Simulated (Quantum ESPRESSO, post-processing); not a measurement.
# puckered SnS, 1 layer, stepped through strain along the second axis, part 2 of 2

Wanted: a table for puckered SnS, 1 layer against strain along the second axis, and what can be fitted to it.

Quantum ESPRESSO 7.5; plane-wave DFT, PBE, GBRV ultrasoft pseudopotentials.

So far. Step 9 (Relaxation with pw.x, 3 %): The relaxation lowers the energy by 1 meV an atom.

### Step 10. Ground state, 3 %

Input file m7.scf.in:

```
&control
  prefix = 'm7.scf'
  outdir = './out'
  pseudo_dir = './pseudo'
  calculation = 'scf'
  tprnfor = .true.
/
&system
  ibrav = 0
  nat = 4
  ntyp = 2
  ecutwfc = 40
  ecutrho = 200
  occupations = 'smearing'
  smearing = 'fd'
  degauss = 0.002
  nbnd = 24
/
&electrons
  conv_thr = 1e-09
  mixing_beta = 0.4
  electron_maxstep = 120
  mixing_mode = 'plain'
/
ATOMIC_SPECIES
  Sn  118.7100  sn_pbe_v1.4.uspp.F.UPF
  S   32.0600  s_pbe_v1.4.uspp.F.UPF
CELL_PARAMETERS angstrom
  4.20653114400000 0.00000000000000 0.00000000000000
  0.00000000000000 4.16815140202000 0.00000000000000
  0.00000000000000 0.00000000000000 17.63760000000000
ATOMIC_POSITIONS crystal
  Sn  0.034452443900 0.000000000000 0.419667530000
  S   0.465547556100 0.500000000000 0.434605184400
  S   0.965547556100 0.000000000000 0.565394815600
  Sn  0.534452443900 0.500000000000 0.580332470000
K_POINTS automatic
  8 8 1 0 0 0
```

On the command line:

```
> OMP_NUM_THREADS=1 mpirun -n 4 pw.x -nk 4 -in m7.scf.in > m7.scf.out
```

It took 42 s on 4 MPI ranks of Intel Xeon Platinum 8259CL at 2.50GHz (Skylake/Cascade Lake), shared host; peak memory 0.74 GiB; 2.8 min of CPU time.

Numbers from this step:

- free energy: -4990.4671 eV
- Fermi energy: 0.0877 eV
- valence top, on the run's zero: -0.7362 eV
- conduction bottom, on the run's zero: 0.7797 eV
- gap by band count: 1.516 eV

### Step 11. Relaxation with pw.x, 4 %

Input file m8.relax.in:

```
&control
  prefix = 'm8.relax'
  outdir = './out'
  pseudo_dir = './pseudo'
  nstep = 40
  forc_conv_thr = 0.0003
  calculation = 'relax'
  tstress = .true.
/
&system
  ibrav = 0
  nat = 4
  ntyp = 2
  ecutwfc = 50
  ecutrho = 250
  occupations = 'smearing'
  smearing = 'fd'
  degauss = 0.002
/
&electrons
  conv_thr = 1e-09
  mixing_beta = 0.4
  electron_maxstep = 120
  mixing_mode = 'plain'
/
&ions
/
ATOMIC_SPECIES
  Sn  118.7100  sn_pbe_v1.4.uspp.F.UPF
  S   32.0600  s_pbe_v1.4.uspp.F.UPF
CELL_PARAMETERS angstrom
  4.20653114400000 0.00000000000000 0.00000000000000
  0.00000000000000 4.20861889136000 0.00000000000000
  0.00000000000000 0.00000000000000 17.63760000000000
ATOMIC_POSITIONS crystal
  Sn  0.032237732800 0.000000000000 0.417624779700
  S   0.467762267200 0.500000000000 0.436205084800
  S   0.967762267200 0.000000000000 0.563794915200
  Sn  0.532237732800 0.500000000000 0.582375220300
K_POINTS automatic
  8 8 1 0 0 0
```

On the command line:

```
> OMP_NUM_THREADS=1 mpirun -n 4 pw.x -nk 4 -in m8.relax.in > m8.relax.out
```

Run time: 14 min. Hardware: 4 MPI ranks; peak memory 1.1 GiB.

Step by step:

| step | energy less that of the first step (eV) | largest force (eV/Å) |
| --- | --- | --- |
| 1 | 0.0000 | 0.1884 |
| 2 | -0.0015 | 0.1647 |
| 3 | -0.0030 | 0.1365 |
| 4 | -0.0048 | 0.0984 |
| 5 | -0.0067 | 0.0753 |
| 6 | -0.0080 | 0.0905 |
| 7 | -0.0084 | 0.0818 |
| 8 | -0.0088 | 0.0664 |
| 9 | -0.0093 | 0.0400 |
| 10 | -0.0096 | 0.0142 |
| 11 | -0.0096 | 0.0153 |
| 12 | -0.0096 | 0.0158 |
| 13 | -0.0097 | 0.0163 |
| 14 | -0.0097 | 0.0157 |
| 15 | -0.0098 | 0.0136 |
| 16 | -0.0098 | 0.0085 |
| 17 | -0.0099 | 0.0040 |

The atoms that moved most (Å):

| atom | dx | dy | dz | length |
| --- | --- | --- | --- | --- |
| Sn1 | 0.013 | 0.000 | 0.046 | 0.048 |
| Sn4 | 0.013 | 0.000 | -0.046 | 0.048 |
| S2 | -0.013 | 0.000 | -0.035 | 0.037 |
| S3 | -0.013 | 0.000 | 0.035 | 0.037 |

The relaxation lowers the energy by 2 meV an atom.

Read from the output:

```
free energy  : -4990.6324 eV
Fermi energy : 0.0062 eV
```

### Step 12. Ground state, 4 %

Input file m8.scf.in:

```
&control
  prefix = 'm8.scf'
  outdir = './out'
  pseudo_dir = './pseudo'
  calculation = 'scf'
  tprnfor = .true.
/
&system
  ibrav = 0
  nat = 4
  ntyp = 2
  ecutwfc = 40
  ecutrho = 200
  occupations = 'smearing'
  smearing = 'fd'
  degauss = 0.002
  nbnd = 24
/
&electrons
  conv_thr = 1e-09
  mixing_beta = 0.4
  electron_maxstep = 120
  mixing_mode = 'plain'
/
ATOMIC_SPECIES
  Sn  118.7100  sn_pbe_v1.4.uspp.F.UPF
  S   32.0600  s_pbe_v1.4.uspp.F.UPF
CELL_PARAMETERS angstrom
  4.20653114400000 0.00000000000000 0.00000000000000
  0.00000000000000 4.20861889136000 0.00000000000000
  0.00000000000000 0.00000000000000 17.63760000000000
ATOMIC_POSITIONS crystal
  Sn  0.035389406600 0.000000000000 0.420259910100
  S   0.464610593400 0.500000000000 0.434238787800
  S   0.964610593400 0.000000000000 0.565761212200
  Sn  0.535389406600 0.500000000000 0.579740089900
K_POINTS automatic
  8 8 1 0 0 0
```

On the command line:

```
> OMP_NUM_THREADS=1 mpirun -n 4 pw.x -nk 4 -in m8.scf.in > m8.scf.out
```

The job ended after 48 s (4 MPI ranks; peak memory 0.59 GiB).

This step gave:

| Property | Result |
| --- | --- |
| free energy | -4990.4601 eV |
| Fermi energy | 0.008 eV |
| valence top, on the run's zero | -0.8294 eV |
| conduction bottom, on the run's zero | 0.6735 eV |
| gap by band count | 1.503 eV |

### Step 13. The series side by side

The series in one table, energies over the lowest:

| strain along the second axis | energy (eV) | gap along the path (eV) | upper vacuum level over the valence top of the mesh (eV) | lower vacuum level over that top (eV) |
| --- | --- | --- | --- | --- |
| -4 % | 0.0734 | 1.194 | 4.375 | 4.375 |
| -3 % | 0.0500 | 1.243 | 4.399 | 4.399 |
| -2 % | 0.0312 | 1.258 | 4.415 | 4.415 |
| -1 % | 0.0167 | 1.343 | 4.465 | 4.465 |
| 0 % | 0.0069 | 1.44 | 4.523 | 4.523 |
| 1 % | 0.0013 | 1.51 | 4.572 | 4.572 |
| 2 % | 0.0000 | 1.498 | 4.621 | 4.621 |
| 3 % | 0.0031 | 1.479 | 4.682 | 4.682 |
| 4 % | 0.0102 | 1.462 | 4.742 | 4.742 |

### Step 14. Worked from the printed numbers

A parabola through the energies within ±2 % has E = 21.98 eV × ε² -0.779 eV × ε; for the curvature, over A = 17.023 Å² this is 21.98 × 2/17.023 × 16.02 = 41 N/m.

### Step 15. Summary of results

| Item | Value |
| --- | --- |
| in-plane stiffness along the strain | 41 N/m |
| gap along the path, at -4 % and at 4 % | 1.19, 1.46 eV |
| upper vacuum level over the valence top of the mesh, at -4 % and at 4 % | 4.37, 4.74 eV |
| lower vacuum level over that top, at -4 % and at 4 % | 4.37, 4.74 eV |

What this shows: The series holds 9 members; in-plane stiffness along the strain: 41 N/m (PBE, GBRV ultrasoft). The energy is lowest near 2 %, far from the reference cell, so the stiffness about zero is no equilibrium value. From -4 % to 4 % the gap along the path goes from 1.19 to 1.46 eV by way of 1.51 at 1 %. From -4 % to 4 % the upper vacuum level over the valence top of the mesh rises from 4.37 to 4.74 eV. From -4 % to 4 % the lower vacuum level over that top rises from 4.37 to 4.74 eV. Semilocal gaps are too small; the 1×1 cell can't ripple over many cells under compression as a free sheet would. No spin-orbit coupling.

[Logs are printed without paths, hosts, clocks, repeated set-up lines and the standing remarks that a program may print on its own settings, such as how far it seeks lower states.]

[Hosts, paths, dates, database ids (printed as entryN), source tags and the programs' standing remarks are cut or masked in the printed files.]

[Maps of the electrostatic potential energy from the unnamed code leave out the sawtooth potential of an applied field or a dipole correction, so their vacuum need not be flat; planar profiles and work functions include it.]
